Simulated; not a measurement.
## 2H-GdCl2 monolayer: dipole of the cell against applied field, fitted and tested on a withheld row

System: 2H-GdCl2 monolayer, 2 Cl and 1 Gd in the cell. Cell as run: a = 3.743, b = 3.743, c = 21.497 Å, angles 90.0, 90.0, 120.0°, 3 atoms. From the study “2H-GdCl2 monolayer in a perpendicular field”.

Method: plane-wave DFT, r2SCAN-D4, built-in PAW; response to a field along the normal, atoms held. The program's warnings: stability check not made and xc potential rough in thin density. Semilocal functionals give gaps that are too small, and excitons are not included. Spin-orbit coupling is left out, which matters for the bands of elements this heavy.

Computed values, one withheld:

```tsv
applied field (V/Å)	dipole of the cell (e·Å)
-0.2	-0.0600
-0.1	-0.0300
0	0.0000
0.1	?
0.2	0.0600
0.35	0.1050
```

Q: Choose a law, fit it, and give the withheld dipole of the cell (applied field = 0.1 V/Å).

**Law.** In a weak field the induced dipole is proportional to the field, so the points should lie on a straight line whose intercept is the permanent dipole. In symbols, p = c0 + c1 F, with dipole of the cell in e·Å.

**Fit.** Least squares on 5 rows: the means are 0.05 for F and 0.015 for the value; the sums about the means are Sxx = 0.2 and Sxy = 0.06. So c1 = Sxy/Sxx = 0.3 and c0 = 0.015 − c1 × 0.05 = 0.

```tsv
applied field (V/Å)	computed	fit	computed − fit
-0.2	-0.0600	-0.06000	0.00000
-0.1	-0.0300	-0.03000	0.00000
0	0.0000	0.00000	0.00000
0.2	0.0600	0.06000	0.00000
0.35	0.1050	0.10500	0.00000
```

The slope, 0.3 e Å²/V, is the response of the cell; times 14.40 eV Å it is a polarisability volume α of 4.32 Å³. Over the cell's area of 12.13 Å², 4πα/A = 4.48 Å, which in a slab model is d (1 − 1/ε).

**Prediction.** At applied field = 0.1 V/Å the law predicts 0.03000 e·Å. The computed value is 0.0300 e·Å, within one unit of its last digit of the prediction. The row lies between fitted rows, so this is an interpolation. The miss is of the size of the rounding of the printed values.

Measured cost of this study's runs, whether or not they are used above (r2SCAN-D4, spin-polarised, GdCl2, 3 atoms, k-mesh 12×12×1, cutoff 500 eV), all on 4 threads of Intel Xeon Platinum 8375C at 2.90GHz (Ice Lake), shared host:

| run | runs | wall time |
| --- | --- | --- |
| SCF, bands and DOS | 2 | 29 s each |
| SCF and bands | 4 | 25 to 26 s each |

[Logs are printed without paths, hosts, clocks, repeated set-up lines and the standing remarks that a program may print on its own settings, such as how far it seeks lower states.]

[Hosts, paths, dates, database ids (printed as entryN), source tags and the programs' standing remarks are cut or masked in the printed files.]

[Maps of the electrostatic potential energy from the program leave out the sawtooth potential of an applied field or a dipole correction, so their vacuum need not be flat; planar profiles and work functions include it.]
